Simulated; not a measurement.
# Calculated records

```cif
data_sntes
_symmetry_space_group_name_H-M 'P 1'
_symmetry_Int_Tables_number 1
_cell_length_a 3.8521
_cell_length_b 3.8521
_cell_length_c 26.5559
_cell_angle_alpha 90.000
_cell_angle_beta 90.000
_cell_angle_gamma 120.000
_cell_volume 341.27
loop_
_atom_site_label
_atom_site_type_symbol
_atom_site_fract_x
_atom_site_fract_y
_atom_site_fract_z
_atom_site_occupancy
Te1 Te 0.66667 0.33333 0.32008 1
Sn2 Sn 0.00000 0.00000 0.39116 1
S3 S 0.33333 0.66667 0.44548 1
Te4 Te 0.66667 0.33333 0.55437 1
Sn5 Sn 0.00000 0.00000 0.62605 1
S6 S 0.33333 0.66667 0.67992 1
_calc_subject 'Simulated STM of 1T-SnSTe, 2 layers, AA'
_calc_method 'plane-wave DFT, PBE-D3(BJ), built-in PAW; Tersoff-Hamann images (and 1 further level or step)'
_calc_program 'unnamed code'
_calc_settings_of_one_run 'cutoff 420 eV, 18×18×1 k-mesh, smearing width 0.05 eV, surface 1T-SnSTe, 2 layers, AA, biases (-1, -1.5, -2.5, 1, 1.5, 2.5) V, heights (3.5) Å'
_calc_cost '4 runs, 2.4 min in all on 2 threads of AMD EPYC 9R45, shared host (the runs of this entry)'
_calc_notes 'The program’s warnings: xc potential rough in thin density. Spin-orbit coupling is left out, which matters for the bands of elements this heavy.'
_calc_work_function '5.49 eV'
_calc_filled_states_sample_bias_minus_1_v_setpoint_the_mean_density_at_3p5_a 'corrugation 0.18 Å, highest over S'
_calc_filled_states_sample_bias_minus_1p5_v_setpoint_the_mean_density_at_3p5_a 'corrugation 0.38 Å, highest over S'
_calc_filled_states_sample_bias_minus_2p5_v_setpoint_the_mean_density_at_3p5_a 'corrugation 0.36 Å, highest over S'
_calc_empty_states_sample_bias_plus_1_v_setpoint_the_mean_density_at_3p5_a 'corrugation 0.20 Å, highest over S'
_calc_empty_states_sample_bias_plus_1p5_v_setpoint_the_mean_density_at_3p5_a 'corrugation 0.20 Å, highest over S'
_calc_empty_states_sample_bias_plus_2p5_v_setpoint_the_mean_density_at_3p5_a 'corrugation 0.20 Å, highest over S'
```

[Logs are printed without paths, hosts, clocks, repeated set-up lines and the standing remarks that a program may print on its own settings, such as how far it seeks lower states.]

[Hosts, paths, dates, database ids (printed as entryN), source tags and the programs' standing remarks are cut or masked in the printed files.]
